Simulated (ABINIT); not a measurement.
# LiPbF3 (Pm-3m): phonons by linear response

How does LiPbF3 (Pm-3m) vibrate, and is this structure a minimum?

Main program and level: ABINIT 10.8.3; DFT LDA, scalar-relativistic, plane waves, PseudoDojo norm-conserving pseudopotentials.

The structure was built from a prototype and need not be the compound's stable phase.

## Step 1: The starting structure

Symmetry: Pm-3m, No. 221, cubic system. Conventional cell: a = 3.815 Å, b = 3.815 Å, c = 3.815 Å, α = 90.00°, β = 90.00°, γ = 90.00°. Nearest to Li lie 12 F at 2.70 Å. Pb has 6 F at 1.91 Å nearest. Nearest to F lie 2 Pb at 1.91 Å. Farther neighbours and most contacts between anions are not listed.

Coordinates:

```cif
data_structure
_symmetry_space_group_name_H-M 'P 1'
_symmetry_Int_Tables_number 1
_cell_length_a 3.8146
_cell_length_b 3.8146
_cell_length_c 3.8146
_cell_angle_alpha 90.000
_cell_angle_beta 90.000
_cell_angle_gamma 90.000
_cell_volume 55.51
loop_
_atom_site_label
_atom_site_type_symbol
_atom_site_fract_x
_atom_site_fract_y
_atom_site_fract_z
_atom_site_occupancy
Li1 Li 0.00000 0.00000 0.00000 1
Pb2 Pb 0.50000 0.50000 0.50000 1
F3 F 0.00000 0.50000 0.50000 1
F4 F 0.50000 0.00000 0.50000 1
F5 F 0.50000 0.50000 0.00000 1
```

## Step 2: A first look

A first run with smearing and empty bands tells whether the crystal has a gap, which decides between fixed occupations and smearing later on.

File probe.abi:

```
# ground state
tolvrs 1.0d-08
prtden 1
prtwf 1

# basis, mesh and filling
ecut 34.0
ngkpt 6 6 6
nshiftk 1
shiftk 0.0 0.0 0.0
istwfk *1
occopt 7
tsmear 0.005
nband 27
nstep 100
diemac 9.0
prtebands 0
prtgsr 0
useylm 1

# cell and atoms
acell 3*1.0 Angstrom
rprim 
    3.81461 0.0 0.0
    0.0 3.81461 0.0
    0.0 0.0 3.81461
ntypat 3
znucl 3 82 9
natom 5
typat 1 2 3 3 3
xred 
    0.0 0.0 0.0
    0.5 0.5 0.5
    0.0 0.5 0.5
    0.5 0.0 0.5
    0.5 0.5 0.0
pp_dirpath "./pseudo"
pseudos "Li.upf, Pb.upf, F.upf"
```

The run is started by

```console
$ OMP_NUM_THREADS=1 mpirun -n 4 abinit probe.abi > probe.log
```

Numbers of over 12 decimals in the logs are rounded to 6 here.

probe.abo, the main output file:

```text
[banners, grids, parts of the stress and lines that vanish by symmetry left out]
- input  file    -> probe.abi
- output file    -> probe.abo
- root for input  files -> probei
[...]
Symmetries : space group Pm -3 m (#221); Bravais cP (primitive cubic)
[...]
mpw =        3596          nfft =       64000          nkpt =          20
[...]
== DATASET  1 ==================================================================
[...]
cutoff_energies: {ecut:  34.0, pawecutdg:  -1.0, }
[...]
ETOT  1  -150.61241633473    -1.506E+02 2.328E-01 2.942E+02
 ETOT  2  -150.72488983079    -1.125E-01 5.874E-03 3.117E+02
 ETOT  3  -150.87672895684    -1.518E-01 4.694E-03 4.794E+00
 ETOT  4  -150.87823822284    -1.509E-03 2.523E-03 1.677E-01
 ETOT  5  -150.87827512077    -3.690E-05 3.484E-04 5.416E-03
 ETOT  6  -150.87827625205    -1.131E-06 2.917E-04 1.832E-04
 ETOT  7  -150.87827633086    -7.881E-08 2.089E-04 5.847E-07
 ETOT  8  -150.87827633096    -9.911E-11 1.728E-04 2.580E-08
 ETOT  9  -150.87827633096     4.292E-12 1.123E-04 2.397E-10
 At SCF step    9       vres2   =  2.40E-10 < tolvrs=  1.00E-08 =>converged.
[...]
sigma(1 1)= -3.45469828E-03  sigma(3 2)=  0.00000000E+00
  sigma(2 2)= -3.45469828E-03  sigma(3 1)=  0.00000000E+00
  sigma(3 3)= -3.45469828E-03  sigma(2 1)=  0.00000000E+00
[...]
convergence: {deltae:  4.292E-12, res2:  2.397E-10, residm:  1.123E-04, diffor: null, }
etotal    :  -1.50878276E+02
[...]
sigma(1 1)= -3.45469828E-03  sigma(3 2)=  0.00000000E+00
  sigma(2 2)= -3.45469828E-03  sigma(3 1)=  0.00000000E+00
  sigma(3 3)= -3.45469828E-03  sigma(2 1)=  0.00000000E+00
[...]
- sigma(1 1)= -1.01640733E+02  sigma(3 2)=  0.00000000E+00
- sigma(2 2)= -1.01640733E+02  sigma(3 1)=  0.00000000E+00
- sigma(3 3)= -1.01640733E+02  sigma(2 1)=  0.00000000E+00
[...]
fcart     -0.0000000000E+00 -0.0000000000E+00 -0.0000000000E+00
           strten     -3.4546982850E-03 -3.4546982850E-03 -3.4546982850E-03
================================================================================

[key lines of the parts left out:]
pressure_GPa:   1.0164E+02
```

Elapsed: 17 s, on 4 MPI ranks of Arm Neoverse V2, shared host; 67 s of CPU time.

This step gave:

| Quantity | Value |
| --- | --- |
| volume per atom | 11.10 Å³ |
| pressure | 101.6 GPa |
| gap on the k-mesh | 0 eV |

No gap opens on this mesh, so smearing is kept; the printed pressure holds the stress of the finite basis too.

## Step 3: Rough relaxation

The typed start is rough, so a first relaxation with smearing and loose thresholds takes it towards rest cheaply.

File prerelax.abi:

```
# relaxation
ionmov 2
optcell 2
dilatmx 1.15
chkdilatmx 0
ntime 40
tolmxf 3.0d-04
tolvrs 1.0d-10
prtwf 0
prtden 0
chksymtnons 0

# basis, mesh and filling
ecut 34.0
ecutsm 3.0
ngkpt 4 4 4
nshiftk 1
shiftk 0.0 0.0 0.0
istwfk *1
occopt 7
tsmear 0.005
nband 27
nstep 100
diemac 1000000.0
prtebands 0
prtgsr 0
useylm 1

# cell and atoms
acell 3*1.0 Angstrom
rprim 
    3.81461 0.0 0.0
    0.0 3.81461 0.0
    0.0 0.0 3.81461
ntypat 3
znucl 3 82 9
natom 5
typat 1 2 3 3 3
xred 
    0.0 0.0 0.0
    0.5 0.5 0.5
    0.0 0.5 0.5
    0.5 0.0 0.5
    0.5 0.5 0.0
pp_dirpath "./pseudo"
pseudos "Li.upf, Pb.upf, F.upf"
```

The run is started by

```console
$ OMP_NUM_THREADS=1 mpirun -n 4 abinit prerelax.abi > prerelax.log
```

prerelax.abo, the main output file:

```text
[banners, grids, parts of the stress and lines that vanish by symmetry left out]
- input  file    -> prerelax.abi
- output file    -> prerelax.abo
- root for input  files -> prerelaxi
[...]
Symmetries : space group Pm -3 m (#221); Bravais cP (primitive cubic)
[...]
mpw =        5449          nfft =       91125          nkpt =          10
[...]
== DATASET  1 ==================================================================
[...]
cutoff_energies: {ecut:  34.0, pawecutdg:  -1.0, }
[...]
ETOT  1  -150.60349061714    -1.506E+02 2.695E-01 3.697E+02
 ETOT  2  -150.76361480528    -1.601E-01 4.504E-03 2.958E+02
 ETOT  3  -150.87241723126    -1.088E-01 2.087E-03 8.126E+00
 ETOT  4  -150.87399582314    -1.579E-03 1.156E-03 3.315E-01
 ETOT  5  -150.87403206282    -3.624E-05 2.264E-04 1.940E-02
[...]
At SCF step   10       vres2   =  4.11E-12 < tolvrs=  1.00E-10 =>converged.
[...]
ETOT  9  -151.20395955470     3.809E-12 7.022E-12 3.383E-11
 At SCF step    9       vres2   =  3.38E-11 < tolvrs=  1.00E-10 =>converged.
[...]
sigma(1 1)= -5.03754386E-07  sigma(3 2)=  0.00000000E+00
  sigma(2 2)= -5.03754386E-07  sigma(3 1)=  0.00000000E+00
  sigma(3 3)= -5.03754386E-07  sigma(2 1)=  0.00000000E+00
[...]
convergence: {deltae:  3.809E-12, res2:  3.383E-11, residm:  7.022E-12, diffor: null, }
etotal    :  -1.51203960E+02
[...]
At Broyd/MD step   6, gradients are converged :
[...]
sigma(1 1)= -5.03754386E-07  sigma(3 2)=  0.00000000E+00
  sigma(2 2)= -5.03754386E-07  sigma(3 1)=  0.00000000E+00
  sigma(3 3)= -5.03754386E-07  sigma(2 1)=  0.00000000E+00
[...]
- sigma(1 1)= -1.48209657E-02  sigma(3 2)=  0.00000000E+00
- sigma(2 2)= -1.48209657E-02  sigma(3 1)=  0.00000000E+00
- sigma(3 3)= -1.48209657E-02  sigma(2 1)=  0.00000000E+00
[...]
fcart     -0.0000000000E+00 -0.0000000000E+00 -0.0000000000E+00
           strten     -5.0375438647E-07 -5.0375438647E-07 -5.0375438648E-07
================================================================================

[key lines of the parts left out:]
pressure_GPa:   1.4821E-02
Total energy (etotal) [Ha]= -1.51203959554701E+02
```

The job ended after 1.8 min (4 MPI ranks; 7.1 min of CPU time).

Step by step:

| step | energy less that of the first step (eV) | largest force (eV/Å) | volume (Å³) |
| --- | --- | --- | --- |
| 1 | 0.0000 | 0.0000 | 55.51 |
| 2 | -7.3069 | 0.0000 | 75.27 |
| 3 | -8.8693 | 0.0000 | 89.51 |
| 4 | -8.9681 | 0.0000 | 96.01 |
| 5 | -8.9775 | 0.0000 | 94.60 |
| 6 | -8.9777 | 0.0000 | 94.40 |

| cell as run | before | after | change |
| --- | --- | --- | --- |
| a (Å) | 3.815 | 4.553 | +19.4 % |
| b (Å) | 3.815 | 4.553 | +19.4 % |
| c (Å) | 3.815 | 4.553 | +19.4 % |
| volume (Å³/atom) | 11.10 | 18.88 | +70.1 % |

The relaxed structure:

```
Li Pb F
1.0
     4.55334    0.00000    0.00000
     0.00000    4.55334    0.00000
     0.00000    0.00000    4.55334
Li Pb F
1 1 3
Direct
  0.00000 0.00000 0.00000
  0.50000 0.50000 0.50000
  0.00000 0.50000 0.50000
  0.50000 0.00000 0.50000
  0.50000 0.50000 0.00000
```

Read from the output:

```yaml
volume_per_atom: 18.88 Å³
pressure: 0.01482 GPa
gap_on_the_k_mesh: 0.8406 eV
```

The volume changes by +70.1 % in this run and stands +70.1 % from the first cell.

## Step 4: Rough relaxation

The cell changed much, so the rough relaxation is repeated on a basis made for the new cell.

Changes to prerelax.abi since step 3:

```diff
@@ -31,5 +31,5 @@
 rprim 
-    3.81461 0.0 0.0
-    0.0 3.81461 0.0
-    0.0 0.0 3.81461
+    4.553344269 0.0 0.0
+    0.0 4.553344269 0.0
+    0.0 0.0 4.553344269
 ntypat 3
```

prerelax.abo, the main output file:

```text
[banners, grids, parts of the stress and lines that vanish by symmetry left out]
- input  file    -> prerelax.abi
- output file    -> prerelax.abo
- root for input  files -> prerelaxi
[...]
Symmetries : space group Pm -3 m (#221); Bravais cP (primitive cubic)
[...]
mpw =        9220          nfft =      157464          nkpt =          10
[...]
== DATASET  1 ==================================================================
[...]
cutoff_energies: {ecut:  34.0, pawecutdg:  -1.0, }
[...]
ETOT  1  -150.78319818754    -1.508E+02 2.011E-01 7.218E+02
 ETOT  2  -150.96075759656    -1.776E-01 6.772E-03 7.219E+02
 ETOT  3  -151.20014414974    -2.394E-01 2.719E-03 4.973E+01
 ETOT  4  -151.20788121200    -7.737E-03 9.476E-04 3.719E+00
 ETOT  5  -151.20809188320    -2.107E-04 1.776E-04 8.923E-01
[...]
At SCF step   11       vres2   =  2.38E-11 < tolvrs=  1.00E-10 =>converged.
[...]
ETOT 10  -151.21228300826    -2.757E-12 1.888E-11 2.364E-11
 At SCF step   10       vres2   =  2.36E-11 < tolvrs=  1.00E-10 =>converged.
[...]
sigma(1 1)= -1.18964530E-06  sigma(3 2)=  0.00000000E+00
  sigma(2 2)= -1.18964530E-06  sigma(3 1)=  0.00000000E+00
  sigma(3 3)= -1.18964530E-06  sigma(2 1)=  0.00000000E+00
[...]
convergence: {deltae: -2.757E-12, res2:  2.364E-11, residm:  1.888E-11, diffor: null, }
etotal    :  -1.51212283E+02
[...]
At Broyd/MD step   4, gradients are converged :
[...]
sigma(1 1)= -1.18964530E-06  sigma(3 2)=  0.00000000E+00
  sigma(2 2)= -1.18964530E-06  sigma(3 1)=  0.00000000E+00
  sigma(3 3)= -1.18964530E-06  sigma(2 1)=  0.00000000E+00
[...]
- sigma(1 1)= -3.50005730E-02  sigma(3 2)=  0.00000000E+00
- sigma(2 2)= -3.50005730E-02  sigma(3 1)=  0.00000000E+00
- sigma(3 3)= -3.50005730E-02  sigma(2 1)=  0.00000000E+00
[...]
fcart     -0.0000000000E+00 -0.0000000000E+00 -0.0000000000E+00
           strten     -1.1896452951E-06 -1.1896452951E-06 -1.1896452951E-06
================================================================================

[key lines of the parts left out:]
pressure_GPa:   3.5001E-02
Total energy (etotal) [Ha]= -1.51212283008260E+02
```

The job ended after 1.9 min (4 MPI ranks; 7.6 min of CPU time).

Step by step:

| step | energy less that of the first step (eV) | largest force (eV/Å) | volume (Å³) |
| --- | --- | --- | --- |
| 1 | 0.0000 | 0.0000 | 94.40 |
| 2 | -0.0372 | 0.0000 | 95.79 |
| 3 | -0.1100 | 0.0000 | 101.66 |
| 4 | -0.1108 | 0.0000 | 102.33 |

| conventional cell, symmetrised | before | after | change |
| --- | --- | --- | --- |
| a (Å) | 4.553 | 4.677 | +2.7 % |
| b (Å) | 4.553 | 4.677 | +2.7 % |
| c (Å) | 4.553 | 4.677 | +2.7 % |
| volume (Å³/atom) | 18.88 | 20.47 | +8.4 % |

Final coordinates:

```xyz
5
Lattice="4.6773 0.0000 0.0000 0.0000 4.6773 0.0000 0.0000 0.0000 4.6773" Properties=species:S:1:pos:R:3 pbc="T T T"
Li    0.0000    0.0000    0.0000
Pb    2.3386    2.3386    2.3386
F     0.0000    2.3386    2.3386
F     2.3386    0.0000    2.3386
F     2.3386    2.3386    0.0000
```

Numbers from this step:

```yaml
volume_per_atom: 20.47 Å³
pressure: 0.03500 GPa
gap_on_the_k_mesh: 1.422 eV
```

The volume changes by +8.4 % in this run and stands +84.3 % from the first cell.

## Step 5: Relaxation

The harmonic expansion needs vanishing forces, and a free crystal bears no stress, so cell and atoms are brought to rest. Stress is more sensitive to the basis than forces are: the last 3 Ha under the cutoff are smoothed with ecutsm, and the cutoff is raised above that of the later runs.

File relax.abi:

```
# relaxation
ionmov 2
optcell 2
dilatmx 1.08
ntime 40
tolmxf 1.0d-05
tolvrs 1.0d-14
prtwf 0
prtden 0
chksymtnons 0

# basis, mesh and filling
ecut 42.0
ecutsm 3.0
ngkpt 6 6 6
nshiftk 1
shiftk 0.0 0.0 0.0
istwfk *1
occopt 6
tsmear 0.01
nband 27
nstep 100
diemac 1000000.0
prtebands 0
prtgsr 0
useylm 1

# cell and atoms
acell 3*1.0 Angstrom
rprim 
    4.677291189 0.0 0.0
    0.0 4.677291189 0.0
    0.0 0.0 4.677291189
ntypat 3
znucl 3 82 9
natom 5
typat 1 2 3 3 3
xred 
    0.0 0.0 0.0
    0.5 0.5 0.5
    0.0 0.5 0.5
    0.5 0.0 0.5
    0.5 0.5 0.0
pp_dirpath "./pseudo"
pseudos "Li.upf, Pb.upf, F.upf"
```

The run is started by

```console
$ OMP_NUM_THREADS=1 mpirun -n 4 abinit relax.abi > relax.log
```

relax.abo, the main output file:

```text
[banners, grids, parts of the stress and lines that vanish by symmetry left out]
- input  file    -> relax.abi
- output file    -> relax.abo
- root for input  files -> relaxi
[...]
Symmetries : space group Pm -3 m (#221); Bravais cP (primitive cubic)
[...]
mpw =       11360          nfft =      216000          nkpt =          20
[...]
== DATASET  1 ==================================================================
[...]
cutoff_energies: {ecut:  42.0, pawecutdg:  -1.0, }
[...]
ETOT  1  -150.73958619453    -1.507E+02 1.736E-01 1.114E+03
 ETOT  2  -150.86146785803    -1.219E-01 1.997E-02 1.365E+03
 ETOT  3  -151.21136057236    -3.499E-01 1.564E-02 6.810E+01
 ETOT  4  -151.21979830342    -8.438E-03 3.125E-03 5.082E+00
 ETOT  5  -151.22008047432    -2.822E-04 6.020E-04 1.362E+00
[...]
At SCF step   14       vres2   =  2.06E-15 < tolvrs=  1.00E-14 =>converged.
[...]
sigma(1 1)=  1.59611116E-06  sigma(3 2)=  0.00000000E+00
  sigma(2 2)=  1.59611116E-06  sigma(3 1)=  0.00000000E+00
  sigma(3 3)=  1.59611116E-06  sigma(2 1)=  0.00000000E+00
[...]
convergence: {deltae:  1.589E-11, res2:  2.061E-15, residm:  2.549E-06, diffor: null, }
etotal    :  -1.51220095E+02
[...]
ETOT  1  -151.22009370579    -1.512E+02 8.660E-07 1.668E-02
[...]
At SCF step   11       vres2   =  8.75E-17 < tolvrs=  1.00E-14 =>converged.
[...]
sigma(1 1)=  1.35661716E-06  sigma(3 2)=  0.00000000E+00
  sigma(2 2)=  1.35661716E-06  sigma(3 1)=  0.00000000E+00
  sigma(3 3)=  1.35661716E-06  sigma(2 1)=  0.00000000E+00
[...]
convergence: {deltae: -1.333E-11, res2:  8.750E-17, residm:  3.817E-08, diffor: null, }
etotal    :  -1.51220095E+02
[...]
ETOT  1  -151.22004287445    -1.512E+02 9.072E-07 5.327E-01
[...]
ETOT 10  -151.22009574361     1.910E-11 6.390E-09 5.003E-13
 ETOT 11  -151.22009574360     1.234E-11 8.659E-09 2.778E-15
 At SCF step   11       vres2   =  2.78E-15 < tolvrs=  1.00E-14 =>converged.
[...]
sigma(1 1)= -1.84639682E-09  sigma(3 2)=  0.00000000E+00
  sigma(2 2)= -1.84639681E-09  sigma(3 1)=  0.00000000E+00
  sigma(3 3)= -1.84639682E-09  sigma(2 1)=  0.00000000E+00
[...]
convergence: {deltae:  1.234E-11, res2:  2.778E-15, residm:  8.659E-09, diffor: null, }
etotal    :  -1.51220096E+02
[...]
At Broyd/MD step   3, gradients are converged :
[...]
sigma(1 1)= -1.84639682E-09  sigma(3 2)=  0.00000000E+00
  sigma(2 2)= -1.84639681E-09  sigma(3 1)=  0.00000000E+00
  sigma(3 3)= -1.84639682E-09  sigma(2 1)=  0.00000000E+00
[...]
- sigma(1 1)= -5.43228699E-05  sigma(3 2)=  0.00000000E+00
- sigma(2 2)= -5.43228697E-05  sigma(3 1)=  0.00000000E+00
- sigma(3 3)= -5.43228698E-05  sigma(2 1)=  0.00000000E+00
[...]
fcart     -0.0000000000E+00 -0.0000000000E+00 -0.0000000000E+00
           strten     -1.8463968193E-09 -1.8463968132E-09 -1.8463968167E-09
================================================================================

[key lines of the parts left out:]
pressure_GPa:   5.4323E-05
Total energy (etotal) [Ha]= -1.51220095743597E+02
```

It took 3.1 min on 4 MPI ranks; 12 min of CPU time.

Little changed from the start: no atom moved by 0.005 Å and no cell edge by 0.1 %.

Numbers from this step:

```
volume per atom   : 20.45 Å³
pressure          : 5.43e-5 GPa
gap on the k-mesh : 1.423 eV
```

The volume changes by -0.1 % in this run and stands +84.2 % from the first cell.

## Step 6: Ground state

The response is built on these wavefunctions, so the potential is converged far more tightly than an energy would need. Smearing stays on, as the first look found no gap above 0.3 eV.

File gs.abi:

```
# ground state
tolvrs 1.0d-16
prtden 1
prtwf 1

# basis, mesh and filling
ecut 34.0
ngkpt 6 6 6
nshiftk 1
shiftk 0.0 0.0 0.0
istwfk *1
occopt 6
tsmear 0.01
nband 27
nstep 100
diemac 1000000.0
prtebands 0
prtgsr 0
useylm 1

# cell and atoms
acell 3*1.0 Angstrom
rprim 
    4.675799792 0.0 0.0
    0.0 4.675799792 0.0
    0.0 0.0 4.675799792
ntypat 3
znucl 3 82 9
natom 5
typat 1 2 3 3 3
xred 
    0.0 0.0 0.0
    0.5 0.5 0.5
    0.0 0.5 0.5
    0.5 0.0 0.5
    0.5 0.5 0.0
pp_dirpath "./pseudo"
pseudos "Li.upf, Pb.upf, F.upf"
```

The run is started by

```console
$ OMP_NUM_THREADS=1 mpirun -n 4 abinit gs.abi > gs.log
```

gs.abo, the main output file:

```text
[banners, grids, parts of the stress and lines that vanish by symmetry left out]
- input  file    -> gs.abi
- output file    -> gs.abo
- root for input  files -> gsi
[...]
Symmetries : space group Pm -3 m (#221); Bravais cP (primitive cubic)
[...]
mpw =        6619          nfft =      110592          nkpt =          20
[...]
== DATASET  1 ==================================================================
[...]
cutoff_energies: {ecut:  34.0, pawecutdg:  -1.0, }
[...]
ETOT  1  -150.74987282489    -1.507E+02 2.031E-01 5.418E+02
 ETOT  2  -150.90416538241    -1.543E-01 2.405E-02 6.087E+02
 ETOT  3  -151.20692083835    -3.028E-01 3.265E-03 3.652E+01
 ETOT  4  -151.21609483478    -9.174E-03 2.619E-03 2.650E+00
 ETOT  5  -151.21631117676    -2.163E-04 7.649E-04 7.058E-01
[...]
ETOT 14  -151.21642103542    -2.558E-13 3.095E-06 2.695E-16
 ETOT 15  -151.21642103543    -9.436E-12 3.536E-06 3.146E-17
 At SCF step   15       vres2   =  3.15E-17 < tolvrs=  1.00E-16 =>converged.
[...]
sigma(1 1)=  6.27059877E-05  sigma(3 2)=  0.00000000E+00
  sigma(2 2)=  6.27059877E-05  sigma(3 1)=  0.00000000E+00
  sigma(3 3)=  6.27059877E-05  sigma(2 1)=  0.00000000E+00
[...]
convergence: {deltae: -9.436E-12, res2:  3.146E-17, residm:  3.536E-06, diffor: null, }
etotal    :  -1.51216421E+02
[...]
sigma(1 1)=  6.27059877E-05  sigma(3 2)=  0.00000000E+00
  sigma(2 2)=  6.27059877E-05  sigma(3 1)=  0.00000000E+00
  sigma(3 3)=  6.27059877E-05  sigma(2 1)=  0.00000000E+00
[...]
- sigma(1 1)=  1.84487385E+00  sigma(3 2)=  0.00000000E+00
- sigma(2 2)=  1.84487385E+00  sigma(3 1)=  0.00000000E+00
- sigma(3 3)=  1.84487385E+00  sigma(2 1)=  0.00000000E+00
[...]
fcart     -0.0000000000E+00 -0.0000000000E+00 -0.0000000000E+00
           strten      6.2705987703E-05  6.2705987703E-05  6.2705987703E-05
================================================================================

[key lines of the parts left out:]
pressure_GPa:  -1.8449E+00
```

Elapsed: 45 s, on 4 MPI ranks.

This step gave:

* pressure: -1.845 GPa

The cell stands at -1.8 GPa: the relaxation ran with a smoothed and higher cutoff, and the difference is a stress of the finite basis.

(Continued in part 2 of 5.)

[Host names and launcher messages were left out of these logs when they were recorded.]

[Logs are printed without paths, hosts, clocks, repeated set-up lines and the standing remarks that a program may print on its own settings, such as how far it seeks lower states.]

[Hosts, paths, dates, database ids (printed as entryN), source tags and the programs' standing remarks are cut or masked in the printed files.]
